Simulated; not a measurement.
# Scatterers in a linear Pt chain, part 2 of 4

Aim: how strongly do single defects scatter electrons in this chain?

DFT PBE, plane waves, PAW; relaxation of a chain's period (the session's first sound run).

So far. Step 2 (The relaxed wire): The cell's length comes to 2.352 Å with no moment. Step 3 (The perfect wire): At the computed energy nearest the Fermi level there are 4 channels a spin, and the thermal average gives 4.00 G₀.

**4. Relaxing the junction**

This step: DFT PBE, plane waves, PAW; relaxation of a junction in a chain, ends held.

System of this step: linear Pt chain, two Pt replaced by Ge, 3 periods apart. The cell holds 13 atoms: 11 Pt and 2 Ge. Its edges and angles: a = 7.500 Å, b = 7.500 Å, c = 29.994 Å, α = 90.0°, β = 90.0°, γ = 90.0°. Regions: held atoms, 8 atoms (8 Pt); free atoms, 5 atoms (3 Pt and 2 Ge). Vacuum lies along a and b. The structure's axis is c.

5 atoms at the defect are free to relax, while 8 stay where the perfect chain has them, so that the ends still repeat as a lead.

input.yaml reads:

```yaml
crystal:
  lattice:
    - [7.5, 0.0, 0.0]
    - [0.0, 7.5, 0.0]
    - [0.0, 0.0, 29.9937103835]
  atoms:
    - { symbol: Pt, position: [0.5, 0.5, 0.0] }
    - { symbol: Pt, position: [0.5, 0.5, 0.07840031] }
    - { symbol: Pt, position: [0.5, 0.5, 0.156800619] }
    - { symbol: Pt, position: [0.5, 0.5, 0.235200929] }
    - { symbol: Pt, position: [0.5, 0.5, 0.313601239] }
    - { symbol: Ge, position: [0.5, 0.5, 0.387200542] }
    - { symbol: Pt, position: [0.5, 0.5, 0.460799845] }
    - { symbol: Pt, position: [0.5, 0.5, 0.539200155] }
    - { symbol: Ge, position: [0.5, 0.5, 0.612799458] }
    - { symbol: Pt, position: [0.5, 0.5, 0.686398761] }
    - { symbol: Pt, position: [0.5, 0.5, 0.764799071] }
    - { symbol: Pt, position: [0.5, 0.5, 0.843199381] }
    - { symbol: Pt, position: [0.5, 0.5, 0.92159969] }
kpoints:
  mp_grid: { grid: [1, 1, 3] }
scf:
  occupations: { method: fermi_dirac, width: 0.05 }
hamiltonian:
  xc: pbe
relax:
  constraints: [{ sites: [0, 1, 2, 3, 9, 10, 11, 12] }]
  f_tol: 0.03
  max_steps: 40
```

Run with:

```
dft run input.yaml --threads 4 --pin off --max-ram 8192MiB --backend cpu --events-out ev --progress --plain --runs-dir out
```

Numbers of over 12 decimals in the logs are rounded to 6 here.

What it wrote:

```text
Warning: crystal.symmetry: narrowed to the stabiliser of the relax constraints — unitary ops 16 → 8; lowered at sites 4, 9 (the operations that carried what is held of a site onto what its image site leaves free; the constrained walk keeps no symmetry that its constraints do not admit)
[...]
Crystal: 13 atoms, lattice volume = 1687.146 Å³
Basis set: ecut = 420 eV, 32957 PW (Γ), exchange–correlation on 108×108×432 points (8 copies of the dense FFT grid, shifted against one another)
Bands: 136, of which v1, the nominal top of the filled ones, is band 113 counted from 1 (112 counted from 0)
Symmetry: 8 space group operations
k-points: 2 of 3 (time reversal used)
[...]
SCF iter   1: F=—  HF=-146314.130629 eV  |F-HF|=—  |Δ(HF+E_count)|=         —  Δρ=8.99e-3  dr2=2.15e0  ethr=1.77e-3  ⟨swp⟩=6.5  Hψ=1029  notcnv=0  defer=5
[...]
SCF iter  11: F=-146314.019888 eV  HF=-146314.019902 eV  |F-HF|=1.37e-5  |Δ(HF+E_count)|=   1.71e-6  Δρ=1.57e-5  dr2=1.52e-5  ethr=9.96e-9  ⟨swp⟩=3.0  Hψ=630  notcnv=0
SCF 1 converged in 11 iterations: F = -146314.019888 eV  dr2 = 1.52e-5
[...]
relax step   1: F+E_penalty+E_count = -146314.01988821 eV  Δ(F+E_penalty+E_count) = +0.000e0 eV  max|allowed force component| = 1.567e0 eV/Å  Δτ_max = 0.0000 Å  (11 SCF iters, dr2 threshold 2.25e-5 eV, accepted)
[...]
SCF iter   7: F=-146314.077242 eV  HF=-146314.077303 eV  |F-HF|=6.09e-5  |Δ(HF+E_count)|=   1.58e-5  Δρ=3.14e-5  dr2=6.60e-5  ethr=4.42e-8  ⟨swp⟩=3.0  Hψ=766  notcnv=0
SCF 2 converged in 7 iterations: F = -146314.077242 eV  dr2 = 6.60e-5
relax step   2: F+E_penalty+E_count = -146314.07724200 eV  Δ(F+E_penalty+E_count) = -5.735e-2 eV  max|allowed force component| = 1.439e-1 eV/Å  Δτ_max = 0.0463 Å  (7 SCF iters, dr2 threshold 1.00e-4 eV, accepted)
SCF iter   1: F=—  HF=-146314.079922 eV  |F-HF|=—  |Δ(HF+E_count)|=         —  Δρ=3.31e-4  dr2=1.57e-3  ethr=4.54e-5  ⟨swp⟩=2.0  Hψ=471  notcnv=0  defer=23
[...]
SCF iter   8: F=-146314.078571 eV  HF=-146314.078572 eV  |F-HF|=4.60e-7  |Δ(HF+E_count)|=   3.32e-8  Δρ=3.46e-6  dr2=5.44e-7  ethr=5.73e-10  ⟨swp⟩=3.0  Hψ=630  notcnv=0
SCF 3 converged in 8 iterations: F = -146314.078571 eV  dr2 = 5.44e-7
relax step   3: F+E_penalty+E_count = -146314.07857125 eV  Δ(F+E_penalty+E_count) = -1.329e-3 eV  max|allowed force component| = 5.811e-2 eV/Å  Δτ_max = 0.0098 Å  (8 SCF iters, dr2 threshold 1.29e-6 eV, accepted)
SCF iter   1: F=—  HF=-146314.079769 eV  |F-HF|=—  |Δ(HF+E_count)|=         —  Δρ=6.20e-5  dr2=5.67e-5  ethr=2.54e-7  ⟨swp⟩=2.0  Hψ=523  notcnv=0  defer=23
[...]
SCF iter   8: F=-146314.078655 eV  HF=-146314.078655 eV  |F-HF|=1.57e-8  |Δ(HF+E_count)|=   2.56e-9  Δρ=4.92e-7  dr2=1.75e-8  ethr=4.42e-11  ⟨swp⟩=3.0  Hψ=722  notcnv=0
SCF 4 converged in 8 iterations: F = -146314.078655 eV  dr2 = 1.75e-8
relax step   4: F+E_penalty+E_count = -146314.07865499 eV  Δ(F+E_penalty+E_count) = -8.374e-5 eV  max|allowed force component| = 1.778e-3 eV/Å  Δτ_max = 0.0023 Å  (8 SCF iters, accepted)
SCF converged after 8 iterations
Free energy (F): -146314.078655 eV
[...]
Internal energy: -146313.850645 eV  (E = F + TS)
E sigma→0 (E₀):  -146313.964650 eV
Entropy (-TS):   -0.228010 eV (-17.539 meV/atom)
Fermi energy:    -2.720283 eV
[...]
--- Forces (eV/Å), atoms counted from 1 ---
  atom   1  Pt    -0.00000000     0.00000000     0.00179926
  atom   2  Pt     0.00000000     0.00000000     0.18666870
  atom   3  Pt     0.00000000     0.00000000    -0.39007789
  atom   4  Pt    -0.00000000     0.00000000    -1.16257739
  atom   5  Pt    -0.00000000     0.00000000    -0.00089920
  atom   6  Ge     0.00000000     0.00000000    -0.00075739
  atom   7  Pt    -0.00000000     0.00000000     0.00177791
  atom   8  Pt     0.00000000     0.00000000    -0.00163233
  atom   9  Ge    -0.00000000     0.00000000     0.00032565
  atom  10  Pt    -0.00000000     0.00000000    -0.11414765
  atom  11  Pt     0.00000000     0.00000000     1.27389934
  atom  12  Pt    -0.00000000     0.00000000     0.38937422
  atom  13  Pt    -0.00000000     0.00000000    -0.18376920
  max |Σ_I F_I| component: 1.60e-5 eV/Å
--- Relaxed structure (4 steps of the walk, 4 accepted, 0 SCFs on fresh bases) ---
  F+E_penalty+E_count = -146314.07865499 eV   max|allowed force component| = 1.778e-3 eV/Å
  atoms:
    - { symbol: Pt, position: [0.5, 0.5, 0.0] }
    - { symbol: Pt, position: [0.5, 0.5, 0.07840031] }
    - { symbol: Pt, position: [0.5, 0.5, 0.156800619] }
    - { symbol: Pt, position: [0.5, 0.5, 0.235200929] }
    - { symbol: Pt, position: [0.5, 0.5, 0.313844] }
    - { symbol: Ge, position: [0.5, 0.5, 0.387181] }
    - { symbol: Pt, position: [0.5, 0.5, 0.459606] }
    - { symbol: Pt, position: [0.5, 0.5, 0.540606] }
    - { symbol: Ge, position: [0.5, 0.5, 0.613028] }
    - { symbol: Pt, position: [0.5, 0.5, 0.686398761] }
    - { symbol: Pt, position: [0.5, 0.5, 0.764799071] }
    - { symbol: Pt, position: [0.5, 0.5, 0.843199] }
    - { symbol: Pt, position: [0.5, 0.5, 0.92159969] }
```

Wall time 70 s (4 threads of Arm Neoverse N1, shared host); peak memory 2.2 GiB; 4.5 min of CPU time.

Step by step:

```tsv
step	energy less that of the first step (eV)	largest force component (eV/Å)
1	0.0000	1.5669
2	-0.0574	0.1439
3	-0.0587	0.0581
4	-0.0588	0.0018
```

The atoms that moved most (Å):

```tsv
atom	dx	dy	dz	length
Pt8	0.000	0.000	0.042	0.042
Pt7	0.000	0.000	-0.036	0.036
Pt5	0.000	0.000	0.007	0.007
Ge9	0.000	0.000	0.007	0.007
```

Final coordinates:

```cif
data_structure
_symmetry_space_group_name_H-M 'P 1'
_symmetry_Int_Tables_number 1
_cell_length_a 7.5000
_cell_length_b 7.5000
_cell_length_c 29.9937
_cell_angle_alpha 90.000
_cell_angle_beta 90.000
_cell_angle_gamma 90.000
_cell_volume 1687.15
loop_
_atom_site_label
_atom_site_type_symbol
_atom_site_fract_x
_atom_site_fract_y
_atom_site_fract_z
_atom_site_occupancy
Pt1 Pt 0.50000 0.50000 0.00000 1
Pt2 Pt 0.50000 0.50000 0.07840 1
Pt3 Pt 0.50000 0.50000 0.15680 1
Pt4 Pt 0.50000 0.50000 0.23520 1
Pt5 Pt 0.50000 0.50000 0.31384 1
Ge6 Ge 0.50000 0.50000 0.38718 1
Pt7 Pt 0.50000 0.50000 0.45961 1
Pt8 Pt 0.50000 0.50000 0.54061 1
Ge9 Ge 0.50000 0.50000 0.61303 1
Pt10 Pt 0.50000 0.50000 0.68640 1
Pt11 Pt 0.50000 0.50000 0.76480 1
Pt12 Pt 0.50000 0.50000 0.84320 1
Pt13 Pt 0.50000 0.50000 0.92160 1
```

Numbers from this step:

```yaml
energy_at_zero_smearing: -146313.9647 eV
```

The largest force component on a free atom ends at 0.002 eV/Å, under the limit of 0.03. The first Ge ends nearest to Pt at 2.17 Å and Pt at 2.20 Å.

**5. The open system, k-mesh 1×1×5**

This step: DFT PBE, plane waves, PAW; transmission of a junction in a chain.

The cell is now read as a scatterer between two semi-infinite leads, named by two sites one period apart. The scattering states in its self-consistent potential are matched to the leads' states at each energy. One point across is taken, as for a wire in vacuum.

input.yaml reads:

```yaml
crystal:
  lattice:
    - [7.5, 0.0, 0.0]
    - [0.0, 7.5, 0.0]
    - [0.0, 0.0, 29.9937103835]
  atoms:
    - { symbol: Pt, position: [0.5, 0.5, 0.0] }
    - { symbol: Pt, position: [0.5, 0.5, 0.07840031] }
    - { symbol: Pt, position: [0.5, 0.5, 0.156800619] }
    - { symbol: Pt, position: [0.5, 0.5, 0.235200929] }
    - { symbol: Pt, position: [0.5, 0.5, 0.3138437091] }
    - { symbol: Ge, position: [0.5, 0.5, 0.3871814069] }
    - { symbol: Pt, position: [0.5, 0.5, 0.4596064638] }
    - { symbol: Pt, position: [0.5, 0.5, 0.5406061298] }
    - { symbol: Ge, position: [0.5, 0.5, 0.6130276771] }
    - { symbol: Pt, position: [0.5, 0.5, 0.686398761] }
    - { symbol: Pt, position: [0.5, 0.5, 0.764799071] }
    - { symbol: Pt, position: [0.5, 0.5, 0.843199381] }
    - { symbol: Pt, position: [0.5, 0.5, 0.92159969] }
kpoints:
  mp_grid: { grid: [1, 1, 5] }
scf:
  occupations: { method: fermi_dirac, width: 0.05 }
hamiltonian:
  xc: pbe
output:
  transmission:
    e_range: [-2, 2]
    de: 0.035
    kmesh: [1, 1]
    reduced_basis: true
    leads: [[12, 0]]
  dos: { projected: true, e_range: [-4, 3] }
  write_potential: true
  write_density: true
  volumetric_format: npy
  elf: true
```

What it wrote:

```text
[...]
Crystal: 13 atoms, lattice volume = 1687.146 Å³
Basis set: ecut = 420 eV, 32957 PW (Γ)
Bands: 136, of which v1, the nominal top of the filled ones, is band 113 counted from 1 (112 counted from 0)
Symmetry: 8 space group operations
[...]
k-points: 3 of 5 (time reversal used)
[...]
SCF iter   1: F=—  HF=-146314.186290 eV  |F-HF|=—  |Δ(HF+E_count)|=         —  Δρ=8.70e-3  dr2=1.99e0  ethr=1.77e-3  ⟨swp⟩=6.3  Hψ=1542  notcnv=0  defer=5
[...]
SCF iter  15: F=-146314.082583 eV  HF=-146314.082584 eV  |F-HF|=6.83e-8  |Δ(HF+E_count)|=   5.62e-9  Δρ=8.08e-7  dr2=6.96e-8  ethr=4.42e-11  ⟨swp⟩=10.7  Hψ=1185  notcnv=0
SCF 1 converged in 15 iterations: F = -146314.082583 eV  dr2 = 6.96e-8
[...]
transmission: 38 of 228 steps passed
transmission: 76 of 228 steps passed
[...]
transmission: 228 of 228 steps passed
WARN: The output density's exchange-correlation potential varies sharply where the density is thin. Do not read a vacuum level from v_tot or v_xc, or from such a field of the output density. On a cell that repeats whose density bears no net charge and no dipole along the vacuum's axis use v_es (v_loc + v_h of the components); under efield.dipole_correction with no amplitude use v_es + v_field, which holds any externa [...]
SCF converged after 15 iterations
Free energy (F): -146314.082583 eV
[...]
Internal energy: -146313.858626 eV  (E = F + TS)
E sigma→0 (E₀):  -146313.970605 eV
Entropy (-TS):   -0.223957 eV (-17.227 meV/atom)
Fermi energy:    -2.725951 eV
[...]
--- Band table (eV) ---
  k-point 0: bands = [... 109 lower, -3.0342, -3.0257, -2.8309, -2.8136, -2.8136, -2.6684, -2.4778, -2.1241, ... 19 higher]
  k-point 1: bands = [... 109 lower, -3.0342, -3.0075, -2.7824, -2.7681, -2.7681, -2.6593, -2.4767, -2.1454, ... 19 higher]
  k-point 2: bands = [... 109 lower, -3.0342, -2.9915, -2.7129, -2.6997, -2.6997, -2.5755, -2.4625, -2.2718, ... 19 higher]
--- Transmission ---
  basis      : 497 plane waves across, 38 finite elements along
  points     : 1, standing for a mesh of 1 x 1
[...]
crystal 0  : Pt1, at the sites [12, 0], period 2.3515 Å, over 21.16 Å; its Hamiltonian steps by up to 5.6 meV
[...]
filled         : 26.6 meV over the level at which it is neutral
    channels       : 4.000000e0 a spin
[...]
junction   : crystal 0 to crystal 0, 0.48 to 28.12 Å
    transmission   : 1.121537e0 a spin
    error estimate : 1.150160e-4 a spin from the reduction of the transverse basis, at the most 3.009551e-3 at -0.810000 eV
    conductance    : 1.5117e14 S/m² at 300 K (1.5102e14 on every other energy)
    error estimate : 0.1 % from the energy spacing and 0.0 % from band edges of the leads and from resonances (wavevectors taken as independent; lower de), 0.0 % from the reduction of the transverse basis, 1.5 % from the steps of its leads' Hamiltonians or their offsets (lay more layers), 4.5 % from the distance to neutral
    resistance     : 4.8002e-3 Ω µm² beyond half of each lead's own
```

Run time: 2 min. Hardware: 4 threads; peak memory 3.1 GiB.

Numbers from this step:

- energy at zero smearing: -146313.9706 eV
- transmission at the energy nearest the Fermi level, one spin: 1.122
- step of the lead's Hamiltonian: 5.6 meV
- conductance of the junction: 1.097 G₀

Table of transmission, one spin by energy, zero at the Fermi level:

energy (eV), transmission, one spin and a bar:
```
   -2.000       1.21 ###########
   -1.790       1.32 ############
   -1.615       1.54 ##############
   -1.405       2.28 ######################
   -1.230       3.00 ##############################
   -1.195       2.93 #############################
   -0.985       1.28 ###########
   -0.810       0.79 ######
   -0.600       0.50 ###
   -0.390       0.38 ##
   -0.215       0.23 
   -0.005       1.12 ##########
    0.100       1.16 ##########
    0.205       1.14 ##########
    0.415       1.08 #########
    0.590       1.05 #########
    0.800       1.02 #########
    1.010       0.99 ########
    1.185       0.96 ########
    1.395       0.89 #######
    1.605       0.79 ######
    1.815       0.69 #####
```

The open channels of the lead, one spin by energy, zero at the Fermi level:

```tsv
energy (eV)	open channels of the lead, one spin
-2.000	3
-1.790	4
-1.615	6
-1.405	6
-1.195	6
-0.985	6
-0.810	6
-0.600	6
-0.390	4
-0.215	4
-0.005	4
0.205	4
0.415	3
0.590	3
0.800	3
1.010	1
1.185	1
1.395	1
1.605	1
1.815	1
```

Projected DOS an atom over height of the atomic layer and energy from the Fermi level. Layers: Pt Pt Pt Pt Pt Ge Pt Pt Ge Pt Pt Pt Pt (hydrogen named only where alone); broadened by a Gaussian of 0.15 eV, since few k-points sample the long cell.

Values in states/eV, 22 rows by 13 columns, each cell a mean:
```
0.05 0.17 0.23 0.12 0.21 0.72 0.11 0.11 0.72 0.21 0.12 0.24 0.17
0.13 0.11 0.11 0.12 0.08 0.22 0.12 0.12 0.22 0.08 0.12 0.11 0.11
0.55 0.48 0.36 0.28 0.13 0.33 0.19 0.19 0.33 0.12 0.28 0.36 0.48
1.93 1.78 1.31 0.74 0.25 0.51 0.29 0.29 0.52 0.25 0.73 1.31 1.78
1.75 1.70 1.43 1.06 0.46 0.42 0.38 0.38 0.42 0.47 1.06 1.43 1.70
1.01 1.41 2.17 2.38 1.02 0.51 1.13 1.13 0.51 1.03 2.38 2.17 1.40
0.95 1.13 2.40 2.73 1.38 0.52 3.97 3.97 0.53 1.34 2.67 2.38 1.12
2.76 2.07 2.59 4.51 4.72 0.21 6.03 6.02 0.21 4.59 4.43 2.58 2.08
4.87 4.68 3.01 4.39 6.19 0.31 5.09 5.09 0.31 6.18 4.47 3.01 4.71
3.73 3.81 3.50 2.87 5.22 0.48 6.35 6.37 0.48 5.15 2.75 3.54 3.80
4.05 3.47 3.37 4.79 4.34 0.81 3.72 3.71 0.82 4.39 4.68 3.39 3.48
4.40 4.25 4.88 4.88 2.37 0.78 1.96 1.94 0.79 2.46 4.98 4.80 4.28
3.89 5.62 4.73 3.03 1.75 0.74 0.94 0.94 0.74 1.80 3.13 4.76 5.57
1.57 1.95 1.39 0.92 0.84 0.47 0.53 0.53 0.47 0.85 0.94 1.41 1.95
1.27 0.25 1.25 0.22 1.36 0.34 0.42 0.43 0.33 1.32 0.22 1.26 0.25
1.37 0.27 1.41 0.25 1.59 0.40 0.52 0.54 0.40 1.54 0.25 1.41 0.27
0.41 0.86 0.55 0.62 1.07 0.36 1.78 1.79 0.36 1.05 0.59 0.58 0.84
0.28 1.48 0.60 0.92 1.66 0.59 3.44 3.44 0.59 1.62 0.86 0.65 1.45
0.69 0.90 0.48 1.00 1.28 0.48 1.78 1.78 0.47 1.27 0.96 0.47 0.92
1.76 0.63 0.62 1.93 1.44 0.26 0.35 0.35 0.27 1.49 1.89 0.54 0.71
0.75 0.88 1.63 1.70 0.92 0.26 0.21 0.21 0.26 0.98 1.75 1.59 0.85
0.33 1.15 2.23 1.71 0.72 0.26 0.22 0.22 0.26 0.78 1.80 2.21 1.06
```
Columns: height of the atomic layer (Å) from 0 to 27.6 (not evenly spaced); rows upwards: energy from the Fermi level (eV) from -3.98 to 1.47.

Electrostatic potential energy in the ca plane at fractional y = 0.500, with atoms of Pt and Ge within 0.2 Å of it. With pseudopotentials it is smooth inside the atoms' cores, unlike the true potential.

Ten even steps from '0' (-75 eV) to '9' (3 eV), each cell a mean:
```
99999999999999999999999999999999999999999999
99999999999999999999999999999999999999999999
99999999999999999999999999999999999999999999
99999999999999999999999999999999999999999999
99999999999999999999999999999999999999999999
99999999999999999999999999999999999999999999
99999999999999999999999998999999999999999999
57898656899765789865689876789865689986578987
03786201587311378620158754568620158841026864
00574000376100157300037643357400037720004753
01685000377200168400047643467400047730015754
35887434788633588743478865678743478864357875
88999888999888899988899988899988899998889998
99999999999999999999999999999999999999999999
99999999999999999999999999999999999999999999
99999999999999999999999999999999999999999999
99999999999999999999999999999999999999999999
99999999999999999999999999999999999999999999
99999999999999999999999999999999999999999999
99999999999999999999999999999999999999999999
```
Columns run along c (16.0 Å, from fractional 0.08 to 0.62 of the cell; values clipped at the 3rd and 97th percentile), rows up along a (7.5 Å). Atoms in or near the plane, at fractional coordinates: Pt at (0.16, 0.50), Pt at (0.24, 0.50), Pt at (0.31, 0.50), Ge at (0.39, 0.50), Pt at (0.46, 0.50), Pt at (0.54, 0.50), Ge at (0.61, 0.50).

ELF in the ca plane at fractional y = 0.500, with atoms of Pt and Ge within 0.2 Å of it. It is the smooth field of the valence electrons, not physical close to the nuclei.

Values, 11 rows by 16 columns, each cell a mean:
```
0.01 0.01 0.01 0.00 0.01 0.01 0.01 0.01 0.00 0.00 0.01 0.02 0.01 0.02 0.01 0.00
0.04 0.03 0.06 0.03 0.05 0.04 0.05 0.06 0.03 0.02 0.04 0.07 0.03 0.05 0.06 0.02
0.16 0.13 0.18 0.11 0.16 0.14 0.14 0.18 0.16 0.16 0.17 0.20 0.10 0.16 0.19 0.16
0.30 0.26 0.33 0.24 0.30 0.26 0.27 0.33 0.42 0.42 0.38 0.34 0.21 0.29 0.34 0.43
0.48 0.36 0.57 0.32 0.54 0.40 0.42 0.51 0.42 0.27 0.43 0.57 0.30 0.49 0.47 0.38
0.59 0.42 0.67 0.36 0.64 0.47 0.52 0.61 0.34 0.10 0.45 0.68 0.36 0.60 0.55 0.26
0.42 0.33 0.49 0.30 0.46 0.35 0.37 0.45 0.45 0.35 0.43 0.50 0.27 0.42 0.42 0.43
0.26 0.23 0.29 0.21 0.26 0.23 0.24 0.29 0.36 0.38 0.33 0.30 0.18 0.26 0.31 0.37
0.12 0.09 0.14 0.08 0.12 0.10 0.11 0.14 0.10 0.09 0.12 0.15 0.07 0.12 0.14 0.10
0.03 0.02 0.04 0.02 0.03 0.02 0.03 0.04 0.01 0.01 0.03 0.05 0.02 0.04 0.04 0.01
0.00 0.00 0.01 0.00 0.01 0.01 0.01 0.01 0.00 0.00 0.00 0.01 0.01 0.01 0.01 0.00
```
Columns run along c (16.0 Å, from fractional 0.08 to 0.62 of the cell), rows up along a (7.5 Å). Atoms in or near the plane, at fractional coordinates: Pt at (0.16, 0.50), Pt at (0.24, 0.50), Pt at (0.31, 0.50), Ge at (0.39, 0.50), Pt at (0.46, 0.50), Pt at (0.54, 0.50), Ge at (0.61, 0.50).

Valence density in the ca plane at fractional y = 0.500, with atoms of Pt and Ge within 0.2 Å of it. It is the smooth field of the valence electrons, not physical close to the nuclei.

Ten steps, logarithmic in the rise over the least value, from '0' (0 e/Å³) to '9' (39 e/Å³), each cell a mean:
```
00000000000000000000000000000000000000000000
00000000000000000000000000000000000000000000
00000000000000000000000000000000000000000000
00000000000000000000000000000000000000000000
00000000000000000000000000000000000000000000
00000000000000000000000000000000000000000000
11000111000011100011100000000011100001110000
32111343211233211133321112111133311123331111
65223565422466521356532246522356531246653225
76324676523577632467652379832467642257764248
75324676422566532467642268732467642246763237
53212454211355321245421123311245421134542123
21101122100122110112210011100122210012211001
00000000000000000000000000000000000000000000
00000000000000000000000000000000000000000000
00000000000000000000000000000000000000000000
00000000000000000000000000000000000000000000
00000000000000000000000000000000000000000000
00000000000000000000000000000000000000000000
00000000000000000000000000000000000000000000
```
Columns run along c (16.0 Å, from fractional 0.08 to 0.62 of the cell), rows up along a (7.5 Å). Atoms in or near the plane, at fractional coordinates: Pt at (0.16, 0.50), Pt at (0.24, 0.50), Pt at (0.31, 0.50), Ge at (0.39, 0.50), Pt at (0.46, 0.50), Pt at (0.54, 0.50), Ge at (0.61, 0.50).

By hand: the program gives 1.5117 × 10^14 S/m² over the cell's cross-section of 56.25 Å² = 5.625 × 10^-19 m², so one cell conducts 8.503 × 10^-5 S. Divided by G0 = 2e²/h = 7.748 × 10^-5 S this is 1.10 G0, a resistance of 11.8 kΩ.

The conductance is 1.10 G₀, with 4 channels a spin open in the lead. The lead's Hamiltonian steps by 5.6 meV, which the program lets pass, though it counts in the error estimate.

(Part 2 of 4 ends here.)

[Logs are printed without paths, hosts, clocks, repeated set-up lines and the standing remarks that a program may print on its own settings, such as how far it seeks lower states.]

[Hosts, paths, dates, database ids (printed as entryN), source tags and the programs' standing remarks are cut or masked in the printed files.]
